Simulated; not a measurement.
## Scatterers in a linear C chain

Aim: how strongly do single defects scatter electrons in this chain?

Main program and level: unnamed code; DFT PBE, plane waves, PAW; relaxation of a chain's period, in the first sound run; inputs show where later runs differ.

**1. Starting point**

The cell holds 1 atom: 1 C. Cell: a = 7.500 Å, b = 7.500 Å, c = 1.414 Å, α = 90.0°, β = 90.0°, γ = 90.0°. Vacuum lies along a and b. The structure's axis is c.

**2. Relaxation of atoms and period**

Band widths follow the bond lengths, so the chain is relaxed first. The atoms and the third cell vector are free; the box across stays fixed as vacuum. Moments are seeded so that a magnetic state can form if it lies lower. A Fermi-Dirac smearing is set since the result may be a metal. The pressure printed is a third of the stress's trace over the whole box, vacuum included; only the stress along the axis is relaxed.

Input file input.yaml:

```yaml
crystal:
  lattice:
    - [7.5, 0.0, 0.0]
    - [0.0, 7.5, 0.0]
    - [0.0, 0.0, 1.4136]
  atoms:
    - { symbol: C, position: [0.5, 0.5, 0.0], spin: 0.3 }
magnetization:
  spin_polarized: true
kpoints:
  mp_grid: { grid: [1, 1, 57] }
scf:
  occupations: { method: fermi_dirac, width: 0.05 }
hamiltonian:
  xc: pbe
relax:
  cell: { fix: [a, b, alpha, beta, gamma] }
  max_steps: 60
```

The run is started by

```bash
$ dft run input.yaml --threads 4 --pin off --max-ram 8192MiB --backend cpu --events-out ev --progress --plain --runs-dir out
```

Numbers of over 12 decimals in the logs are rounded to 6 here.

Log:

```text
Engine: dft, aarch64-unknown-linux-gnu
Pseudopotentials: kind: paw
Pseudopotential: C, paw, valence charge 4, recommended cutoff 420 eV (normal), C.paw
Functional definition: PBE
  parameter kappa = 0.804
  parameter beta = 0.066725
  exchange = pbe_x(kappa = kappa, mu = beta*pi^2/3)
  correlation = pbe_c(beta = beta)
Crystal: 1 atoms, lattice volume = 79.515 Å³
Basis set: ecut = 420 eV, 1581 PW (Γ), exchange–correlation on 108×108×20 points (8 copies of the dense FFT grid, shifted against one another)
Bands: 7, of which v1, the nominal top of the filled ones, is band 2 counted from 1 (1 counted from 0)
Symmetry: 16 space group operations
Space group: P4/mmm (ITA 123), of the structure as read, at distance tolerance 4.3e-5 Å
Magnetic group: BNS 123.339 (UNI 999), of the structure as read, at distance tolerance 4.3e-5 Å
k-points: 29 of 57
Non-local potential: C, projectors of the file, l = 0: 2, l = 1: 2, l = 2: 1
PAW form: soft (Blöchl's): semilocal exchange-correlation on the pseudo side does not see the compensation charge
PAW one-centre angular grid: C, 110 points (default); XC on 64 Gauss nodes
Initial density: superposition of atomic densities (neutral atoms: chi_scale 0, normalization atom)
Starting moments: Σ|m| = 0.3 μB on 1 of 1 site
Initial wavefunctions: pseudopotential atomic-orbital guess
Functional: x = pbe(κ = 0.804, μ = 0.219515), c = pbe(β = 0.066725)
SCF iter   1: F=—  HF=-249.711465 eV  |F-HF|=—  |Δ(HF+E_count)|=         —  Δρ=2.01e-2 (↑1.34e-2 ↓2.01e-2)  dr2=7.48e-1  dr2_m=2.95e-2  M=0.041 μB ∫|m|=0.043 μB  β_m=0.30  ethr=3.10e-3  ⟨swp⟩=6.2  Hψ=3228  notcnv=0
preconditioner: auto → none  [insulator: Δε(μ)=0.434 eV  Ē_g=16.226 eV  σ=0.050 eV  W_gap=0.55  n_scr=8 (ndim 8)  ℏωp=7.2 eV  f_vac=0.680  D(μ)=0.41/eV (n_scr^D=4)  ε∞_Penn≈1.2]
SCF iter   2: F=—  HF=-249.503551 eV  |F-HF|=—  |Δ(HF+E_count)|=   2.08e-1  Δρ=1.22e-2 (↑8.33e-3 ↓1.22e-2)  dr2=2.18e-1  dr2_m=1.57e-2  M=0.036 μB ∫|m|=0.037 μB  β_m=0.30  ethr=3.10e-3  ⟨swp⟩=2.9  Hψ=1193  notcnv=0  defer=30
SCF iter   3: F=—  HF=-249.434977 eV  |F-HF|=—  |Δ(HF+E_count)|=   6.86e-2  Δρ=4.55e-3 (↑4.55e-3 ↓3.76e-3)  dr2=8.30e-3  dr2_m=7.98e-3  M=0.034 μB ∫|m|=0.035 μB  β_m=0.30  ethr=3.10e-3  ⟨swp⟩=2.1  Hψ=727  notcnv=0  defer=30
SCF iter   4: F=—  HF=-249.438199 eV  |F-HF|=—  |Δ(HF+E_count)|=   3.22e-3  Δρ=2.61e-3 (↑2.15e-3 ↓2.61e-3)  dr2=5.02e-4  dr2_m=4.05e-3  M=0.032 μB ∫|m|=0.033 μB  β_m=0.30  ethr=2.07e-4  ⟨swp⟩=2.7  Hψ=694  notcnv=0  defer=43
SCF iter   5: F=—  HF=-249.439758 eV  |F-HF|=—  |Δ(HF+E_count)|=   1.56e-3  Δρ=1.74e-3 (↑1.74e-3 ↓1.72e-3)  dr2=5.59e-6  dr2_m=2.18e-3  M=0.030 μB ∫|m|=0.030 μB  β_m=0.30  ethr=1.26e-5  ⟨swp⟩=2.6  Hψ=577  notcnv=0  defer=43
SCF iter   6: F=—  HF=-249.440697 eV  |F-HF|=—  |Δ(HF+E_count)|=   9.39e-4  Δρ=1.31e-3 (↑1.29e-3 ↓1.31e-3)  dr2=6.82e-7  dr2_m=1.23e-3  M=0.027 μB ∫|m|=0.027 μB  β_m=0.30  ethr=1.40e-7  ⟨swp⟩=2.2  Hψ=710  notcnv=0  defer=42
SCF iter   7: F=—  HF=-249.441223 eV  |F-HF|=—  |Δ(HF+E_count)|=   5.27e-4  Δρ=9.98e-4 (↑9.98e-4 ↓9.97e-4)  dr2=1.62e-9  dr2_m=7.25e-4  M=0.023 μB ∫|m|=0.023 μB  β_m=0.30  ethr=1.70e-8  ⟨swp⟩=2.2  Hψ=511  notcnv=0  defer=42
Mixer restart at iter 7: flushing history
spin-set hold released at iteration 7 (site moments contracting): the magnetisation degrees of freedom join the quasi-Newton model from the next iteration; the mixer history was flushed
SCF iter   8: F=—  HF=-249.441537 eV  |F-HF|=—  |Δ(HF+E_count)|=   3.14e-4  Δρ=7.80e-4 (↑7.80e-4 ↓7.80e-4)  dr2=9.77e-10  dr2_m=4.44e-4  M=0.020 μB ∫|m|=0.020 μB  β_m=0.60  ethr=4.06e-11  ⟨swp⟩=3.6  Hψ=679  notcnv=0  defer=42
SCF iter   9: F=—  HF=-249.442087 eV  |F-HF|=—  |Δ(HF+E_count)|=   5.49e-4  Δρ=1.73e-4 (↑1.73e-4 ↓1.73e-4)  dr2=1.52e-10  dr2_m=2.18e-5  M=0.006 μB ∫|m|=0.006 μB  β_m=0.82  ethr=2.44e-11  ⟨swp⟩=4.2  Hψ=749  notcnv=0  defer=42
SCF iter  10: F=—  HF=-249.442121 eV  |F-HF|=—  |Δ(HF+E_count)|=   3.42e-5  Δρ=3.46e-5 (↑3.45e-5 ↓3.46e-5)  dr2=1.79e-10  dr2_m=8.69e-7  M=0.001 μB ∫|m|=0.001 μB  β_m=0.91  ethr=3.80e-12  ⟨swp⟩=4.6  Hψ=781  notcnv=0  defer=42
SCF iter  11: F=—  HF=-249.442122 eV  |F-HF|=—  |Δ(HF+E_count)|=   1.49e-6  Δρ=3.13e-6 (↑3.13e-6 ↓2.80e-6)  dr2=1.87e-10  dr2_m=6.39e-9  M=-0.000 μB ∫|m|=0.000 μB  β_m=0.96  ethr=3.80e-12  ⟨swp⟩=4.6  Hψ=972  notcnv=0
SCF iter  12: F=—  HF=-249.442122 eV  |F-HF|=—  |Δ(HF+E_count)|=   8.73e-9  Δρ=4.54e-7 (↑4.54e-7 ↓2.68e-7)  dr2=1.49e-10  dr2_m=7.64e-11  M=0.000 μB ∫|m|=0.000 μB  β_m=0.79  ethr=3.80e-12  ⟨swp⟩=3.0  Hψ=799  notcnv=0
SCF iter  13: F=—  HF=-249.442122 eV  |F-HF|=—  |Δ(HF+E_count)|=  5.48e-11  Δρ=1.67e-7 (↑1.63e-7 ↓1.67e-7)  dr2=2.23e-14  dr2_m=1.99e-11  M=0.000 μB ∫|m|=0.000 μB  β_m=0.82  ethr=3.72e-12  ⟨swp⟩=2.0  Hψ=681  notcnv=0
SCF iter  14: F=-249.442122 eV  HF=-249.442122 eV  |F-HF|=1.14e-13  |Δ(HF+E_count)|=  4.10e-11  Δρ=1.78e-8 (↑1.78e-8 ↓1.70e-8)  dr2=6.87e-15  dr2_m=2.18e-13  M=0.000 μB ∫|m|=0.000 μB  ethr=1.00e-12  ⟨swp⟩=2.0  Hψ=677  notcnv=0
WARN: the starting moments were not kept: the SCF closed with an absolute magnetisation of 7.0e-7 μB, where they sum to 0.3 μB in size (1 site). That is at most 0.1 of that sum. Measured as dr2_m measures the in/out step, that magnetisation stands 2.4e-13 eV from none, at or under the dr2_threshold of 1.0e-7 eV: it is no larger than a step whose dr2_m would equal this threshold. The system may hold no moment; this SC [...]
SCF 1 converged in 14 iterations: F = -249.442122 eV  dr2 = 6.87e-15
  greatest PAW one-centre occupation: 0.628 electrons in one spin orbital (limit 2), on the C atom at site 0 (counted from 0), in its partial waves of l = 0
relax step   1: F+E_penalty+E_count = -249.44212248 eV  Δ(F+E_penalty+E_count) = +0.000e0 eV  max|allowed force component| = 0.000e0 eV/Å  Δτ_max = 0.0000 Å  P = -6.616 GPa  Ω = 79.515 Å³  fix = [a, b, alpha, beta, gamma]  reactions: a +0.018, b +0.018 GPa  (14 SCF iters, dr2 threshold 1.00e-7 eV, accepted)
Crystal: 1 atoms, lattice volume = 75.639 Å³
Basis set: ecut = 420 eV, 1501 PW (Γ), exchange–correlation on 108×108×20 points (8 copies of the dense FFT grid, shifted against one another)
Initial density: handed on by an earlier stage of this run
Starting moments: Σ|m| = 0.3 μB on 1 of 1 site; this step starts from the density that it was given
Initial wavefunctions: those handed on with the density
iter 1 solved again at ethr=1.73e-3 eV; its pass at ethr=3.10e-3 eV (dr2=6.93e-2 eV) is discarded
[...]
SCF iter   6: F=-249.958714 eV  HF=-249.958714 eV  |F-HF|=1.22e-8  |Δ(HF+E_count)|=   4.55e-7  Δρ=4.52e-6 (↑4.50e-6 ↓4.52e-6)  dr2=1.76e-9  dr2_m=1.19e-8  M=0.000 μB ∫|m|=0.000 μB  β_m=0.96  ethr=2.14e-10  ⟨swp⟩=4.3  Hψ=956  notcnv=0
iter 7 did not close the SCF: its close was put off for a magnetic moment that had not settled (scf_convergence_deferred on its scf_iter line)
SCF iter   7: F=-249.958714 eV  HF=-249.958714 eV  |F-HF|=1.73e-11  |Δ(HF+E_count)|=   2.41e-8  Δρ=3.48e-7 (↑3.48e-7 ↓3.05e-7)  dr2=7.00e-11  dr2_m=3.65e-11  M=0.000 μB ∫|m|=0.000 μB  β_m=0.93  ethr=4.40e-11  ⟨swp⟩=1.5  Hψ=1160  notcnv=0
SCF iter   8: F=-249.958714 eV  HF=-249.958714 eV  |F-HF|=5.12e-13  |Δ(HF+E_count)|=  5.72e-11  Δρ=3.46e-8 (↑3.46e-8 ↓2.84e-8)  dr2=3.75e-13  dr2_m=4.71e-13  M=0.000 μB ∫|m|=0.000 μB  ethr=1.75e-12  ⟨swp⟩=1.0  Hψ=1104  notcnv=0
the starting moments were not kept: the SCF closed with an absolute magnetisation of 4.9e-7 μB, where they sum to 0.3 μB in size (1 site). That is at most 0.1 of that sum. Measured as dr2_m measures the in/out step, that magnetisation stands 1.4e-13 eV from none, at or under the dr2_threshold of 1.0e-7 eV: it is no larger than a step whose dr2_m would equal this threshold.
SCF 3 converged in 8 iterations: F = -249.958714 eV  dr2 = 3.75e-13
  greatest PAW one-centre occupation: 0.697 electrons in one spin orbital (limit 2), on the C atom at site 0 (counted from 0), in its partial waves of l = 0
relax step   3: F+E_penalty+E_count = -249.95871386 eV  Δ(F+E_penalty+E_count) = -1.302e-1 eV  max|allowed force component| = 0.000e0 eV/Å  Δτ_max = 0.0000 Å  P = +0.530 GPa  Ω = 71.762 Å³  energy of the carried Pulay correction = +2.330e-3 eV  fix = [a, b, alpha, beta, gamma]  reactions: a +0.033, b +0.033 GPa  (8 SCF iters, dr2 threshold 1.00e-7 eV, accepted)
[...]
relax step   4: F+E_penalty+E_count = -249.96041454 eV  Δ(F+E_penalty+E_count) = -1.701e-3 eV  max|allowed force component| = 0.000e0 eV/Å  Δτ_max = 0.0000 Å  P = +0.009 GPa  Ω = 72.160 Å³  energy of the carried Pulay correction = +2.201e-3 eV  fix = [a, b, alpha, beta, gamma]  reactions: a +0.033, b +0.033 GPa  (7 SCF iters, dr2 threshold 1.00e-7 eV, accepted)
[...]
relax step   5: F+E_penalty+E_count = -249.95914738 eV  Δ(F+E_penalty+E_count) = +1.267e-3 eV  max|allowed force component| = 0.000e0 eV/Å  Δτ_max = 0.0000 Å  P = -0.015 GPa  Ω = 72.160 Å³  fix = [a, b, alpha, beta, gamma]  reactions: a +0.013, b +0.013 GPa  stress off target by 7.21e-2 GPa on what of the cell is left free  SCF on the basis re-selected at this cell (its energy is not comparable with the rows above)  (5 SCF iters)
[...]
relax step   6: F+E_penalty+E_count = -249.95915804 eV  Δ(F+E_penalty+E_count) = -1.065e-5 eV  max|allowed force component| = 0.000e0 eV/Å  Δτ_max = 0.0000 Å  P = +0.008 GPa  Ω = 72.141 Å³  energy of the carried Pulay correction = +6.447e-6 eV  fix = [a, b, alpha, beta, gamma]  reactions: a +0.013, b +0.013 GPa  (6 SCF iters, dr2 threshold 1.30e-8 eV, accepted)
iter 1 solved again at ethr=7.34e-8 eV; its pass at ethr=3.10e-3 eV (dr2=2.94e-6 eV) is discarded
SCF iter   1: F=—  HF=-249.959146 eV  |F-HF|=—  |Δ(HF+E_count)|=         —  Δρ=7.31e-7 (↑7.31e-7 ↓7.31e-7)  dr2=1.34e-10  dr2_m=2.74e-13  M=0.000 μB ∫|m|=0.000 μB  β_m=0.30  ethr=7.34e-8  ⟨swp⟩=3.3  Hψ=4434  notcnv=0
eigensolver tolerance schedule: the retry pair's looser diagonalisation over-reported the residual by 21861.63 of it (diagonalisation noise at 1.07 of the residual, at the tolerance the schedule requests for it); recorded, not acted on — ethr = c·dr2/N_el stays at c = 1.0e-1
preconditioner: auto → none  [insulator: Δε(μ)=0.742 eV  Ē_g=19.161 eV  σ=0.050 eV  W_gap=0.75  n_scr=12 (ndim 8)  ℏωp=8.7 eV  f_vac=0.734  D(μ)=0.53/eV (n_scr^D=4)  ε∞_Penn≈1.2]
SCF iter   2: F=—  HF=-249.959146 eV  |F-HF|=—  |Δ(HF+E_count)|=   2.72e-8  Δρ=4.96e-7 (↑4.95e-7 ↓4.96e-7)  dr2=6.30e-11  dr2_m=9.57e-14  M=0.000 μB ∫|m|=0.000 μB  β_m=0.58  ethr=3.36e-12  ⟨swp⟩=3.1  Hψ=625  notcnv=0
SCF iter   3: F=—  HF=-249.959146 eV  |F-HF|=—  |Δ(HF+E_count)|=  2.38e-10  Δρ=1.14e-7 (↑1.07e-7 ↓1.14e-7)  dr2=1.54e-11  dr2_m=5.39e-14  M=0.000 μB ∫|m|=0.000 μB  β_m=0.49  ethr=1.58e-12  ⟨swp⟩=2.3  Hψ=522  notcnv=0
SCF iter   4: F=-249.959146 eV  HF=-249.959146 eV  |F-HF|=1.82e-12  |Δ(HF+E_count)|=  3.33e-12  Δρ=4.51e-8 (↑3.69e-8 ↓4.51e-8)  dr2=3.86e-12  dr2_m=3.41e-14  M=0.000 μB ∫|m|=0.000 μB  ethr=1.00e-12  ⟨swp⟩=4.8  Hψ=1007  notcnv=0
the starting moments were not kept: the SCF closed with an absolute magnetisation of 1.8e-7 μB, where they sum to 0.3 μB in size (1 site). That is at most 0.1 of that sum. Measured as dr2_m measures the in/out step, that magnetisation stands 2.2e-14 eV from none, at or under the dr2_threshold of 1.0e-11 eV: it is no larger than a step whose dr2_m would equal this threshold.
SCF 7 converged in 4 iterations: F = -249.959146 eV  dr2 = 3.86e-12
relax step   7: F+E_penalty+E_count = -249.95914607 eV  Δ(F+E_penalty+E_count) = +1.196e-5 eV  max|allowed force component| = 0.000e0 eV/Å  Δτ_max = 0.0000 Å  P = +0.008 GPa  Ω = 72.141 Å³  fix = [a, b, alpha, beta, gamma]  reactions: a +0.013, b +0.013 GPa  stress off target by 1.21e-3 GPa on what of the cell is left free  SCF on the basis re-selected at this cell (its energy is not comparable with the rows above)  (4 SCF iters)
basis re-selected at this cell: Δ(F+E_penalty+E_count) = +1.196e-5 eV, ΔP = +0.000 GPa vs the last step (what re-selecting the basis moved, of the pressure what is left beyond the Pulay correction that the steps carried, after the strain that the cell walked since its last selection, with what the two solves' SCF thresholds leave and, on support functions, any second-order correction that the steps lacked; it is no measure of the basis error at this ecutwfc). This SCF's stress stands 1.21e-3 GPa from its target on what of the cell is left free (relax.cell.stress_tol is 5.00e-2 GPa) and its largest allowed force component is 0.00e0 eV/Å (relax.f_tol is 1.00e-2 eV/Å): [rest of the remark cut]
SCF converged after 4 iterations
Magnetization: 0.0000 μB (2.0000 up, 2.0000 down)
Absolute magnetization: 0.0000 μB (∫|ρ↑−ρ↓|, with the PAW one-centre terms)
Spin contamination: 0.0000 ħ² per cell (⟨S²⟩ above its minimum at these occupations)
Per-site moments (μB) at R_I (Å): [(6.321165474888179e-8, 0.529038)]
Free energy (F): -249.959146 eV
Harris-Foulkes:  -249.959146 eV  (|F-HF|=1.82e-12)
Internal energy: -249.955200 eV  (E = F + TS)
E sigma→0 (E₀):  -249.957173 eV
Entropy (-TS):   -0.003946 eV (-3.946 meV/atom)
Fermi energy:    -3.929300 eV
--- Per-component energies (eV) ---
  E_band       = -48.247190
  E_kinetic    = 88.451185
  E_local      = -462.316646  (includes V_loc(G=0)·N_el)
  E_nonlocal   = 27.911891
  E_hartree    = 181.071619
  E_xc         = -46.660843
  E_vxc        = -57.552397  (∫ρ·V_xc dr)
  E_paw        = -99.421736  (= ΣΔE_a)
  E_vpaw       = -6.884434  (= ΣTr[D̂ρ^β])
  E_aug_tail   = 0.000008  (compensation charges beyond the density's cutoff)
  E_ewald      = 61.009323
  E_smearing   = -0.003946  (= −TS)
  E_closure    = 0.000000  (closes the sum)
  Σ components = -249.959146   (vs F -249.959146, Δ=0.00e0)
--- Forces (eV/Å), atoms counted from 1 ---
  atom   1  C      0.00000000    -0.00000000     0.00000000
  max |Σ_I F_I| component: 1.10e-29 eV/Å
--- Stress (GPa, compression-positive) ---
        0.013066       0.000000       0.000000
        0.000000       0.013066       0.000000
        0.000000       0.000000      -0.001206
  P = ⅓ Tr σ = 0.0083 GPa (0.083 kbar)
--- Relaxed structure (5 steps of the walk, 5 accepted, 2 SCFs on fresh bases) ---
  F+E_penalty+E_count = -249.95914607 eV   max|allowed force component| = 0.000e0 eV/Å   (the final SCF, on the basis selected at the relaxed cell)
  cell:  # Å, volume = 72.1415 Å³
    - [7.5, 0.0, 0.0]
    - [0.0, 7.5, 0.0]
    - [0.0, 0.0, 1.282516]
  atoms:
    - { symbol: C, position: [0.5, 0.5, 0.0] }
```

It took 5.8 s on 4 threads of Arm Neoverse V1, shared host; peak memory 0.31 GiB; 19 s of CPU time.

Relaxation path:

| step | energy less that of the first step (eV) | largest force component (eV/Å) | pressure (GPa) | volume (Å³) |
| --- | --- | --- | --- | --- |
| 1 | 0.0000 | 0.0000 | -6.62 | 79.52 |
| 2 | -0.3864 | 0.0000 | -3.76 | 75.64 |
| 3 | -0.5166 | 0.0000 | 0.53 | 71.76 |
| 4 | -0.5183 | 0.0000 | 0.01 | 72.16 |
| 5* | -0.5170 | 0.0000 | -0.02 | 72.16 |
| 6 | -0.5170 | 0.0000 | 0.01 | 72.14 |
| 7* | -0.5170 | 0.0000 | 0.01 | 72.14 |

Relaxation steps marked * repeat the geometry before them on a plane-wave basis chosen anew for their cell, so energy and pressure can jump there.

| cell as run | before | after | change |
| --- | --- | --- | --- |
| c (Å) | 1.414 | 1.283 | -9.3 % |

The relaxed structure:

```xyz
1
Lattice="7.5000 0.0000 0.0000 0.0000 7.5000 0.0000 0.0000 0.0000 1.2825" Properties=species:S:1:pos:R:3
C     3.7500    3.7500    0.0000
```

Numbers from this step:

```yaml
energy_at_zero_smearing: -249.9572 eV
cell_length_along_the_wire: 1.283 Å
```

The cell's length comes to 1.283 Å with no moment.

**3. The perfect wire**

This step: DFT PBE, plane waves, PAW; channels and complex bands of a perfect chain.

At the relaxed period the Bloch states of the perfect chain are found at each energy: those that move forward count the open channels, and those that decay describe how a disturbance dies away inside the wire itself. An energy step of 0.035 eV is under the 0.039 eV that the program asks for its thermal average at 300 K.

Input file input.yaml:

```yaml
crystal:
  lattice:
    - [7.5, 0.0, 0.0]
    - [0.0, 7.5, 0.0]
    - [0.0, 0.0, 1.2825155507]
  atoms:
    - { symbol: C, position: [0.5, 0.5, 0.0] }
kpoints:
  mp_grid: { grid: [1, 1, 63] }
scf:
  occupations: { method: fermi_dirac, width: 0.05 }
hamiltonian:
  xc: pbe
output:
  transmission:
    e_range: [-2, 2]
    de: 0.035
    kmesh: [1, 1]
    reduced_basis: true
    leads: [[0, 0]]
```

Log:

```text
[...]
Crystal: 1 atoms, lattice volume = 72.141 Å³
Basis set: ecut = 420 eV, 1405 PW (Γ)
Bands: 6, of which v1, the nominal top of the filled ones, is band 2 counted from 1 (1 counted from 0)
Symmetry: 16 space group operations
[...]
k-points: 32 of 63
[...]
SCF iter   1: F=—  HF=-249.958402 eV  |F-HF|=—  |Δ(HF+E_count)|=         —  Δρ=3.15e-3  dr2=2.75e-3  ethr=1.77e-3  ⟨swp⟩=5.6  Hψ=1640  notcnv=0
[...]
SCF iter   6: F=-249.959571 eV  HF=-249.959571 eV  |F-HF|=7.53e-12  |Δ(HF+E_count)|=   2.72e-9  Δρ=1.62e-7  dr2=2.01e-11  ethr=7.36e-12  ⟨swp⟩=2.9  Hψ=792  notcnv=0
SCF 1 converged in 6 iterations: F = -249.959571 eV  dr2 = 2.01e-11
[...]
transmission: 2 of 12 steps passed
transmission: 4 of 12 steps passed
[...]
transmission: 12 of 12 steps passed
SCF converged after 6 iterations
Free energy (F): -249.959571 eV
[...]
Internal energy: -249.956000 eV  (E = F + TS)
E sigma→0 (E₀):  -249.957786 eV
Entropy (-TS):   -0.003571 eV (-3.571 meV/atom)
Fermi energy:    -3.691265 eV
[...]
--- Band table (eV; the first three rows and the last of 32) ---
[...]
--- Transmission ---
  basis      : 497 plane waves across, 2 finite elements along
  points     : 1, standing for a mesh of 1 x 1
  filling    : by the input's occupations and mesh, since the crystals that have channels conduct as metals do. If one of these is a semiconductor, that mesh has misplaced its level
  energies   : 115 from -2.000000 to 1.990000 eV about the Fermi level, 0.035000 eV apart; the leads are filled to 0.000000 eV, and channels, transmission and decay are at -0.005000 eV
  crystal 0  : C1, at the sites [0, 0], period 1.2825 Å: whole cells are its period
    offset         : up to 0.0000 Å between an atom of the period and one for which it stands
    filled         : 112.3 meV over the level at which it is neutral
    channels       : 2.000000e0 a spin
    conductance    : 2.7549e14 S/m² at 300 K; may be off by some 0.0 % by where its bands' edges are placed, 0.0 % from the distance to neutral
```

Run time: 3.8 s. Hardware: 4 threads; peak memory 0.33 GiB.

Reading the cycles: dr2 is the Hartree energy of the density residual (eV), the measure of convergence; HF is the Harris–Foulkes estimate of the energy, which meets the free energy F at convergence.

This step gave:

- energy at zero smearing: -249.9578 eV
- channels at the energy nearest the Fermi level, one spin: 2
- conductance of the lead as this run defines it: 2.000 G₀
- band gap: 0 eV

The open channels of the lead, one spin stays at 2 for energy from -2 to 1.99 eV.

The slowest values at each energy, most degenerate partners merged, listed up to 1.5 1/Å. Im kz of the slowest decaying states against energy, zero at the Fermi level:

| energy (eV) | decay 1 (Å⁻¹) | decay 2 (Å⁻¹) | decay 3 (Å⁻¹) | decay 4 (Å⁻¹) |
| --- | --- | --- | --- | --- |
| -2.0000 | 0.866 | 1.27 | 1.47 | - |
| -1.7550 | 0.868 | 1.24 | 1.44 | 1.49 |
| -1.5100 | 0.869 | 1.22 | 1.42 | 1.47 |
| -1.2650 | 0.870 | 1.19 | 1.40 | 1.45 |
| -0.9850 | 0.870 | 1.16 | 1.37 | 1.42 |
| -0.7400 | 0.869 | 1.13 | 1.35 | 1.40 |
| -0.4950 | 0.867 | 1.10 | 1.32 | 1.38 |
| -0.2500 | 0.865 | 1.07 | 1.30 | 1.35 |
| -0.0050 | 0.863 | 1.04 | 1.27 | 1.33 |
| 0.2400 | 0.860 | 1.00 | 1.25 | 1.30 |
| 0.4850 | 0.856 | 0.970 | 1.22 | 1.28 |
| 0.7650 | 0.851 | 0.930 | 1.19 | 1.25 |
| 1.0100 | 0.846 | 0.894 | 1.17 | 1.22 |
| 1.2550 | 0.840 | 0.856 | 1.14 | 1.20 |
| 1.5000 | 0.817 | 0.833 | 1.11 | 1.17 |
| 1.7450 | 0.775 | 0.826 | 1.08 | 1.14 |

By hand: the program gives 2.7549 × 10^14 S/m² over the cell's cross-section of 56.25 Å² = 5.625 × 10^-19 m², so one cell conducts 1.550 × 10^-4 S. Divided by G0 = 2e²/h = 7.748 × 10^-5 S this is 2.00 G0, a resistance of 6.45 kΩ.

At the computed energy nearest the Fermi level there are 2 channels a spin, and the thermal average gives 2.00 G₀.

[end of part 1 of 3]

[Logs are printed without paths, hosts, clocks, repeated set-up lines and the standing remarks that a program may print on its own settings, such as how far it seeks lower states.]

[Hosts, paths, dates, database ids (printed as entryN), source tags and the programs' standing remarks are cut or masked in the printed files.]
